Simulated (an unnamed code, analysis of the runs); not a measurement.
# A single-molecule junction: (CH2)4 chain with direct metal-carbon ends, between Au (111) faces with pyramids

Wanted: the relaxed junction, T(E), conductance and thermopower.

Method: DFT PBE, plane waves, PAW; relaxation of a junction, electrodes held but for their tips, in the first sound run; inputs show where later runs differ, in the unnamed code.

Report form: the programs' logs are mostly left out.

**1. The starting structure**

The cell holds 101 atoms: 89 Au, 4 C and 8 H. Its edges and angles: a = 8.825 Å, b = 8.825 Å, c = 35.754 Å, α = 90.0°, β = 90.0°, γ = 60.0°. Electrodes: Au (111) 3x3 face with a four-atom pyramid; the apex atoms were set 7.269 Å apart; the free molecule is CCCC. Regions: lower lead, 49 atoms (49 Au); bridge, 12 atoms (4 C and 8 H); upper lead, 40 atoms (40 Au). The structure is stacked along c, and the current runs across the ab planes.

**2. Relaxing the junction**

The bridge and the electrodes' tips relax, while 81 atoms stay at the lead's spacing, so that the ends still repeat as a lead.

Contents of input.yaml:

```yaml
crystal:
  lattice:
    - [8.8246926292, 0.0, 0.0]
    - [4.4123463146, 7.6424079975, 0.0]
    - [0.0, 0.0, 35.7539181944]
  atoms:
    - { symbol: Au, position: [0.5, 0.5, 0.0] }
    - { symbol: Au, position: [0.5, 0.833333333, 0.0] }
    - { symbol: Au, position: [0.5, 0.166666667, 0.0] }
    - { symbol: Au, position: [0.833333333, 0.5, 0.0] }
    - { symbol: Au, position: [0.833333333, 0.833333333, 0.0] }
    - { symbol: Au, position: [0.833333333, 0.166666667, 0.0] }
    - { symbol: Au, position: [0.166666667, 0.5, 0.0] }
    - { symbol: Au, position: [0.166666667, 0.833333333, 0.0] }
    - { symbol: Au, position: [0.166666667, 0.166666667, 0.0] }
    - { symbol: Au, position: [0.611111111, 0.611111111, 0.067175214] }
    - { symbol: Au, position: [0.611111111, 0.944444444, 0.067175214] }
    - { symbol: Au, position: [0.611111111, 0.277777778, 0.067175214] }
    - { symbol: Au, position: [0.944444444, 0.611111111, 0.067175214] }
    - { symbol: Au, position: [0.944444444, 0.944444444, 0.067175214] }
    - { symbol: Au, position: [0.944444444, 0.277777778, 0.067175214] }
    - { symbol: Au, position: [0.277777778, 0.611111111, 0.067175214] }
    - { symbol: Au, position: [0.277777778, 0.944444444, 0.067175214] }
    - { symbol: Au, position: [0.277777778, 0.277777778, 0.067175214] }
    - { symbol: Au, position: [0.722222222, 0.722222222, 0.134350429] }
    - { symbol: Au, position: [0.722222222, 0.055555556, 0.134350429] }
    - { symbol: Au, position: [0.722222222, 0.388888889, 0.134350429] }
    - { symbol: Au, position: [0.055555556, 0.722222222, 0.134350429] }
    - { symbol: Au, position: [0.055555556, 0.055555556, 0.134350429] }
    - { symbol: Au, position: [0.055555556, 0.388888889, 0.134350429] }
    - { symbol: Au, position: [0.388888889, 0.722222222, 0.134350429] }
    - { symbol: Au, position: [0.388888889, 0.055555556, 0.134350429] }
    - { symbol: Au, position: [0.388888889, 0.388888889, 0.134350429] }
    - { symbol: Au, position: [0.833333333, 0.833333333, 0.201525643] }
    - { symbol: Au, position: [0.833333333, 0.166666667, 0.201525643] }
    - { symbol: Au, position: [0.833333333, 0.5, 0.201525643] }
[... 65 atom lines left out ...]
    - { symbol: Au, position: [0.055555556, 0.722222222, 0.932824786] }
    - { symbol: Au, position: [0.055555556, 0.055555556, 0.932824786] }
    - { symbol: Au, position: [0.055555556, 0.388888889, 0.932824786] }
    - { symbol: Au, position: [0.388888889, 0.722222222, 0.932824786] }
    - { symbol: Au, position: [0.388888889, 0.055555556, 0.932824786] }
    - { symbol: Au, position: [0.388888889, 0.388888889, 0.932824786] }
kpoints:
  mp_grid: { grid: [2, 2, 1] }
scf:
  occupations: { method: fermi_dirac, width: 0.1 }
hamiltonian:
  xc: pbe
relax:
  constraints:
    - { sites: [0, 1, 2, 3, 4, 5, 6, 7, 8, 9, 10, 11, 12, 13, 14, 15, 16, 17, 18, 19, 20, 21, 22, 23, 24, 25, 26, 27, 28, 29, 30, 31, 32, 33, 34, 35, 36, 37, 38, 39, 40, 41, 42, 43, 44, 65, 66, 67, 68, 69, 70, 71, 72, 73, 74, 75, 76, 77, 78, 79, 80, 81, 82, 83, 84, 85, 86, 87, 88, 89, 90, 91, 92, 93, 94, 95, 96, 97, 98, 99, 100] }
  f_tol: 0.05
  max_steps: 35
```

Run with:

```bash
> dft run input.yaml --threads 16 --pin off --max-ram 61440MiB --backend cuda --events-out ev --progress --plain --runs-dir out
```

Wall time 12 s (1 × NVIDIA GB200 with 16 threads of Arm Neoverse V2, shared host); peak memory 2 GiB; 35 s of CPU time.

Step by step:

| step | energy less that of the first step (eV) | largest force component (eV/Å) |
| --- | --- | --- |
| 1 | 0.0000 | 0.9508 |
| 2 | -0.5759 | 0.4078 |
| 3 | -0.6263 | 0.3021 |
| 4 | -0.6299 | 0.1524 |
| 5 | -0.6307 | 0.0527 |
| 6 | -0.6311 | 0.0062 |

The atoms that moved most (Å):

| atom | dx | dy | dz | length |
| --- | --- | --- | --- | --- |
| Au62 | 0.109 | 0.000 | 0.178 | 0.209 |
| Au49 | -0.109 | 0.000 | -0.178 | 0.209 |
| Au46 | -0.005 | -0.008 | -0.187 | 0.188 |
| Au63 | 0.005 | 0.008 | 0.187 | 0.188 |
| Au65 | -0.018 | 0.020 | 0.169 | 0.171 |
| Au48 | 0.018 | -0.020 | -0.169 | 0.171 |
| Au47 | -0.037 | 0.032 | -0.148 | 0.155 |
| Au64 | 0.037 | -0.032 | 0.148 | 0.155 |

This step gave:

```
energy at zero smearing : -1171409.3311 eV
```

The largest force component on a free atom ends at 0.006 eV/Å, under the limit of 0.05. The apex atoms end 7.63 Å apart, and their nearest bridge atoms lie at 2.11 Å (Au–C) and 2.11 Å (Au–C).

**3. Transmission**

This step: DFT PBE, plane waves, PAW; transmission of a junction between electrodes (unnamed code).

The cell is now read as a scatterer between two semi-infinite leads, named by two sites one period apart. The scattering states in its self-consistent potential are matched to the leads' states at each energy. A mesh across the current samples the surface zone of the faces.

Changes to input.yaml since step 2:

```diff
@@ -44,3 +44,3 @@
 kpoints:
-  mp_grid: { grid: [2, 2, 1] }
+  mp_grid: { grid: [4, 4, 1] }
 scf:
@@ -49,6 +49,12 @@
   xc: pbe
-relax:
-  constraints:
-    - { sites: [0, 1, 2, 3, 4, 5, 6, 7, 8, 9, 10, 11, 12, 13, 14, 15, 16, 17, 18, 19, 20, 21, 22, 23, 24, 25, 26, 27, 28, 29, 30, 31, 32, 33, 34, 35, 36, 37, 38, 39, 40, 41, 42, 43, 44, 65, 66, 67, 68, 69, 70, 71, 72, 73, 74, 75, 76, 77, 78, 79, 80, 81, 82, 83, 84, 85, 86, 87, 88, 89, 90, 91, 92, 93, 94, 95, 96, 97, 98, 99, 100] }
-  f_tol: 0.05
-  max_steps: 35
+output:
+  transmission:
+    leads: [[92, 4]]
+    e_range: [-1.54, 1.54]
+    de: 0.035
+    kmesh: [6, 6]
+  dos: { projected: true, e_range: [-5, 4] }
+  write_potential: true
+  write_density: true
+  volumetric_format: npy
+  elf: true
```

Atom lines that are left out differ too.

The job ended after 8.9 min (1 × NVIDIA GB200 with 16 threads; peak memory 40 GiB; 89 min of CPU time).

This step gave:

```
energy at zero smearing                                      : -1171412.1605 eV
transmission at the energy nearest the Fermi level, one spin : 0.1391
step of the lead's Hamiltonian                               : 12.3 meV
conductance of the junction                                  : 0.1422 G₀
conductance of the bulk lead, a 3×3 cell, mean over the mesh : 7.227 G₀
channels of the bulk lead, one spin, mean over the mesh      : 7.194
```

The transmission, one spin by energy, zero at the Fermi level:

| energy (eV) | transmission, one spin |
| --- | --- |
| -1.54 | 0.383 |
| -1.47 | 0.381 |
| -1.36 | 0.401 |
| -1.29 | 0.417 |
| -1.19 | 0.444 |
| -1.12 | 0.457 |
| -1.05 | 0.466 |
| -1.01 | 0.468 |
| -0.94 | 0.463 |
| -0.88 | 0.442 |
| -0.81 | 0.415 |
| -0.70 | 0.374 |
| -0.63 | 0.348 |
| -0.53 | 0.309 |
| -0.46 | 0.281 |
| -0.39 | 0.253 |
| -0.28 | 0.211 |
| -0.21 | 0.181 |
| -0.14 | 0.162 |
| -0.04 | 0.145 |
| 0.00 | 0.139 |
| 0.04 | 0.139 |
| 0.14 | 0.142 |
| 0.21 | 0.149 |
| 0.28 | 0.159 |
| 0.39 | 0.164 |
| 0.46 | 0.170 |
| 0.53 | 0.177 |
| 0.63 | 0.167 |
| 0.70 | 0.164 |
| 0.81 | 0.149 |
| 0.88 | 0.136 |
| 0.94 | 0.121 |
| 1.05 | 0.0997 |
| 1.12 | 0.0892 |
| 1.19 | 0.0792 |
| 1.29 | 0.0741 |
| 1.36 | 0.0845 |
| 1.47 | 0.0747 |
| 1.54 | 0.0651 |

The open channels of the lead, one spin by energy, zero at the Fermi level:

| energy (eV) | open channels of the lead, one spin |
| --- | --- |
| -1.54 | 4.69 |
| -1.47 | 4.69 |
| -1.36 | 5.19 |
| -1.29 | 5.19 |
| -1.19 | 5.53 |
| -1.12 | 5.53 |
| -1.05 | 5.86 |
| -0.94 | 6.03 |
| -0.88 | 6.03 |
| -0.81 | 6.03 |
| -0.70 | 6.08 |
| -0.63 | 6.08 |
| -0.53 | 6.42 |
| -0.46 | 6.42 |
| -0.39 | 6.75 |
| -0.28 | 7.42 |
| -0.21 | 7.25 |
| -0.14 | 7.25 |
| -0.04 | 7.25 |
| 0.00 | 7.19 |
| 0.04 | 7.25 |
| 0.14 | 7.25 |
| 0.21 | 7.14 |
| 0.28 | 7.25 |
| 0.39 | 7.25 |
| 0.46 | 7.25 |
| 0.53 | 7.42 |
| 0.63 | 7.75 |
| 0.70 | 7.81 |
| 0.81 | 7.92 |
| 0.88 | 7.92 |
| 0.94 | 7.92 |
| 1.05 | 7.92 |
| 1.12 | 7.92 |
| 1.19 | 7.83 |
| 1.29 | 7.5 |
| 1.36 | 7.5 |
| 1.47 | 7.72 |
| 1.54 | 7.83 |

Transmission over wavevector across the current, first component and second component. At 0.0000 eV from the Fermi level, one spin.

Ten even steps from '_' (0.026) to '@' (0.181):
```
@@@@%%%%**%%
%%%%**..__##
%%%%..@@..%%
%%##__..**%%
@@%%**%%%%@@
@@@@@@%%@@@@
```
Columns: wavevector across the current, first component (fraction of b1) from -0.5 to 0.333; rows upwards: second component (fraction of b2) from -0.5 to 0.333.

The planar mean of the electrostatic potential energy, less the Fermi level oscillates, so the rows of the table below give means over windows of 2 Å about each position, cut where the curve ends. Its first 14 maxima inside the range that stand out by 2 % of the span (Å: eV): 1.3: 0.490, 3.6: 0.888, 6.1: 0.692, 8.3: 0.856, 11.0: 1.74, 13.3: 3.78, 15.2: 4.40, 16.5: 3.37, 17.9: 4.06, 19.1: 3.35, 20.4: 4.36, 22.6: 3.89, 24.9: 2.06, 27.3: 0.821. Its first 14 minima: 2.5: -15.9, 4.9: -15.9, 7.2: -16.2, 9.7: -16.0, 11.9: -1.86, 14.0: 2.63, 16.2: 2.67, 17.1: 2.52, 18.8: 2.62, 19.7: 2.57, 21.8: 2.63, 24.0: -1.87, 26.2: -16.0, 28.5: -16.1.

Planar mean of the electrostatic potential energy, less the Fermi level against z; means over each step:

| z (Å) | planar mean of the electrostatic potential energy, less the Fermi level (eV) |
| --- | --- |
| 0 | -9.42 |
| 2 | -8.66 |
| 4 | -7.00 |
| 6 | -6.38 |
| 8 | -7.05 |
| 10 | -8.16 |
| 12 | 0.246 |
| 14 | 3.25 |
| 16 | 3.41 |
| 18 | 3.25 |
| 20 | 3.54 |
| 22 | 3.16 |
| 24 | 0.0293 |
| 26 | -8.95 |
| 28 | -8.06 |
| 30 | -6.64 |
| 32 | -6.49 |
| 34 | -7.54 |

By hand: the program gives 1.6332 × 10^13 S/m² over the cell's cross-section of 67.44 Å² = 6.744 × 10^-19 m², so one cell conducts 1.101 × 10^-5 S. Divided by G0 = 2e²/h = 7.748 × 10^-5 S this is 0.142 G0, a resistance of 90.8 kΩ.

The conductance is 0.142 G₀. The value hangs on where a semilocal functional puts the molecule's levels, which is known only roughly. The lead's Hamiltonian steps by 12.3 meV, which the program lets pass, though it counts in the error estimate. The largest term of the program's error estimate is 119 %, from the steps of its leads' Hamiltonians or their offsets.

**4. Landauer integrals**

This step: Landauer integrals over the computed T(E), interpolated linearly between its energies (analysis of the runs above).

Conductance and thermopower are moments of T(E) over the thermal window; sliding the window along E stands for a gate that leaves T(E) rigid.

Numbers from this step:

```yaml
conductance_at_300_k_interpolated_from_t_e: 0.1413 G₀
thermopower_at_300_k: 4.691 μV/K
lorenz_number_over_l0: 1.026
```

T(E) held rigid; rough near sharp steps of T(E). Table of conductance at 300 K by shift of the leads' level:

| shift of the leads' level (eV) | conductance at 300 K (G₀) |
| --- | --- |
| -1.200 | 0.440 |
| -1.100 | 0.459 |
| -0.950 | 0.460 |
| -0.850 | 0.432 |
| -0.750 | 0.395 |
| -0.650 | 0.356 |
| -0.500 | 0.299 |
| -0.400 | 0.259 |
| -0.300 | 0.219 |
| -0.150 | 0.166 |
| -0.050 | 0.147 |
| 0.050 | 0.138 |
| 0.150 | 0.143 |
| 0.300 | 0.159 |
| 0.400 | 0.165 |
| 0.500 | 0.173 |
| 0.650 | 0.166 |
| 0.750 | 0.157 |
| 0.850 | 0.141 |
| 0.950 | 0.120 |
| 1.100 | 0.0926 |
| 1.200 | 0.0790 |

T(E) held rigid; rough near sharp steps of T(E). Thermopower at 300 K against shift of the leads' level:

| shift of the leads' level (eV) | thermopower at 300 K (μV/K) |
| --- | --- |
| -1.200 | -3.80 |
| -1.150 | -3.05 |
| -1.050 | -0.997 |
| -1.000 | 0.659 |
| -0.950 | 2.74 |
| -0.900 | 4.62 |
| -0.800 | 6.56 |
| -0.750 | 7.18 |
| -0.700 | 7.68 |
| -0.600 | 7.96 |
| -0.550 | 8.77 |
| -0.500 | 9.68 |
| -0.400 | 11.3 |
| -0.350 | 12.3 |
| -0.300 | 13.5 |
| -0.250 | 14.4 |
| -0.150 | 11.3 |
| -0.100 | 8.75 |
| -0.050 | 6.70 |
| 0.050 | 1.35 |
| 0.100 | -2.87 |
| 0.150 | -4.62 |
| 0.250 | -5.39 |
| 0.300 | -4.15 |
| 0.350 | -2.50 |
| 0.400 | -2.81 |
| 0.500 | -1.99 |
| 0.550 | 1.24 |
| 0.600 | 3.52 |
| 0.700 | 4.00 |
| 0.750 | 5.91 |
| 0.800 | 8.05 |
| 0.900 | 11.3 |
| 0.950 | 12.3 |
| 1.000 | 12.9 |
| 1.050 | 12.8 |
| 1.150 | 11.7 |
| 1.200 | 9.17 |

The two levels move by half the bias each and T(E) is held rigid. Current from the zero-bias T(E) against bias:

| bias (V) | current from the zero-bias T(E) (μA) |
| --- | --- |
| 0.000 | 0 |
| 0.100 | 1.10 |
| 0.200 | 2.22 |
| 0.300 | 3.38 |
| 0.400 | 4.62 |
| 0.500 | 5.93 |
| 0.600 | 7.35 |
| 0.700 | 8.86 |
| 0.800 | 10.5 |
| 0.900 | 12.2 |
| 1.000 | 13.9 |
| 1.100 | 15.8 |
| 1.200 | 17.8 |
| 1.300 | 19.8 |
| 1.400 | 21.8 |
| 1.500 | 23.9 |
| 1.600 | 26.1 |
| 1.700 | 28.3 |
| 1.800 | 30.5 |
| 1.900 | 32.7 |
| 2.000 | 35.0 |

By hand, Mott's formula: S = −(π²k²T/3e) d ln T/dE, and π²k²T/3e = 7.33 μV/K × eV at 300 K. The computed T is 0.149 at -0.070 eV and 0.133 at +0.070 eV, so d ln T/dE ≈ -0.830 per eV and S ≈ 6.08 μV/K, against 4.69 from the integrals. The two differ since ln T is not straight over the thermal window.

The thermopower is 4.69 μV/K. The Lorenz ratio is 1.03, where the Wiedemann-Franz law gives 1. These values rest on a semilocal level alignment and on the mesh across the current. Moving the level by up to 0.1 eV either way gives -2.9 to 8.7 μV/K.

**5. The molecule alone**

This step: DFT PBE, plane waves, PAW; relaxed free molecule in a box (unnamed code).

System of this step: free molecule CCCC. The cell holds 14 atoms: 10 H and 4 C. Cell: a = 14.240 Å, b = 11.710 Å, c = 11.430 Å, α = 90.0°, β = 90.0°, γ = 90.0°. Vacuum lies along a, b and c.

The free, neutral molecule, closed with hydrogen where the bridge has an open valence and else unchanged, gives a gap to hold against the spacing of the resonances in T(E).

Contents of input.yaml:

```yaml
crystal:
  lattice:
    - [14.24, 0.0, 0.0]
    - [0.0, 11.71, 0.0]
    - [0.0, 0.0, 11.43]
  atoms:
    - { symbol: H, position: [0.316011236, 0.5798265907, 0.487808598] }
    - { symbol: C, position: [0.3652015725, 0.5082871027, 0.4813349641] }
    - { symbol: C, position: [0.464928657, 0.5489844411, 0.5040833216] }
    - { symbol: C, position: [0.5353077793, 0.4509039197, 0.4956467526] }
    - { symbol: C, position: [0.6350348405, 0.4916012932, 0.5183952882] }
    - { symbol: H, position: [0.68422523, 0.4200618417, 0.5119217148] }
    - { symbol: H, position: [0.3587659986, 0.4713950326, 0.3937007874] }
    - { symbol: H, position: [0.3441910109, 0.4435102743, 0.5452352466] }
    - { symbol: H, position: [0.4829257957, 0.6156013489, 0.4405365112] }
    - { symbol: H, position: [0.4684328781, 0.5878739255, 0.5912175385] }
    - { symbol: H, position: [0.5318036155, 0.4120145472, 0.4085124674] }
    - { symbol: H, position: [0.517310598, 0.3842869342, 0.5591934636] }
    - { symbol: H, position: [0.6560454539, 0.5563781185, 0.4544950605] }
    - { symbol: H, position: [0.6414702837, 0.5284935083, 0.606029415] }
kpoints:
  mp_grid: { grid: [1, 1, 1] }
scf:
  occupations: { method: fixed }
hamiltonian:
  xc: pbe
relax:
  f_tol: 0.03
  max_steps: 40
output:
  eigenvalues: true
  write_potential: true
  write_density: true
  volumetric_format: npy
```

It took 2.2 s on 1 × NVIDIA GB200 with 16 threads; peak memory 1.3 GiB.

The steps of the relaxation:

| step | energy less that of the first step (eV) | largest force component (eV/Å) |
| --- | --- | --- |
| 1 | 0.0000 | 0.4799 |
| 2 | -0.0220 | 0.0889 |
| 3 | -0.0244 | 0.0190 |

Forces are held to the 2 operations that the run works with; a distortion that breaks them can't arise in this run.

The atoms that moved most (Å):

| atom | dx | dy | dz | length |
| --- | --- | --- | --- | --- |
| H1 | -0.038 | 0.001 | -0.004 | 0.038 |
| H6 | 0.038 | -0.001 | 0.004 | 0.038 |
| H8 | -0.035 | 0.000 | -0.005 | 0.036 |
| H13 | 0.035 | 0.000 | 0.005 | 0.036 |
| H14 | 0.035 | 0.001 | 0.004 | 0.036 |
| H7 | -0.035 | -0.001 | -0.004 | 0.036 |
| C2 | -0.027 | 0.006 | -0.002 | 0.027 |
| C5 | 0.027 | -0.006 | 0.002 | 0.027 |

The relaxed structure:

```xyz
14
Lattice="14.2400 0.0000 0.0000 0.0000 11.7100 0.0000 0.0000 0.0000 11.4300" Properties=species:S:1:pos:R:3
H     4.4619    6.7911    5.5714
C     5.1739    5.9580    5.4996
C     6.6078    6.4194    5.7584
C     7.6355    5.2893    5.6685
C     9.0694    5.7507    5.9273
H     9.7815    4.9176    5.8556
H     5.0735    5.5194    4.4964
H     4.8661    5.1932    6.2270
H     6.8777    7.2082    5.0374
H     6.6717    6.8843    6.7557
H     7.5716    4.8244    4.6712
H     7.3657    4.5004    6.3895
H     9.3773    6.5155    5.1999
H     9.1699    6.1893    6.9305
```

This step gave:

* HOMO LUMO gap: 6.933 eV

The free molecule's gap is 6.93 eV. In the junction the levels shift and broaden, so this is a guide to their spacing and no more.

**6. Results**

| Item | Value |
| --- | --- |
| HOMO-LUMO gap of the free, neutral molecule | 6.93 eV |
| conductance, PBE | 0.142 G₀ (one error term of 119 %, so a rough value at best) |
| thermopower, PBE | 4.69 μV/K (rough, as the conductance is) |

**Reading.** The junction conducts 0.142 G₀ at 300 K. Semilocal functionals put a molecule's frontier levels too near the Fermi level, so conductances off resonance usually come out too high. The mesh of 6 × 6 points across the current is coarse: where the lead's channel count steps, T(E) can show bumps that belong to the mesh. Transport is coherent and elastic here: the atoms are frozen, so scattering by vibrations plays no part. The free region is short: held atoms still bear up to 0.6 eV/Å after a relaxation. Spin-orbit coupling is left out, which matters for the bands of heavy atoms. One term of the program's error estimate for a conductance, of a junction or of the perfect wire, reaches 119 % in this session. A cell with an odd number of electrons ran without spin; a level of the scatterer near the Fermi level could split if spin were allowed.

[Logs are printed without paths, hosts, clocks, repeated set-up lines and the standing remarks that a program may print on its own settings, such as how far it seeks lower states.]

[Hosts, paths, dates, database ids (printed as entryN), source tags and the programs' standing remarks are cut or masked in the printed files.]
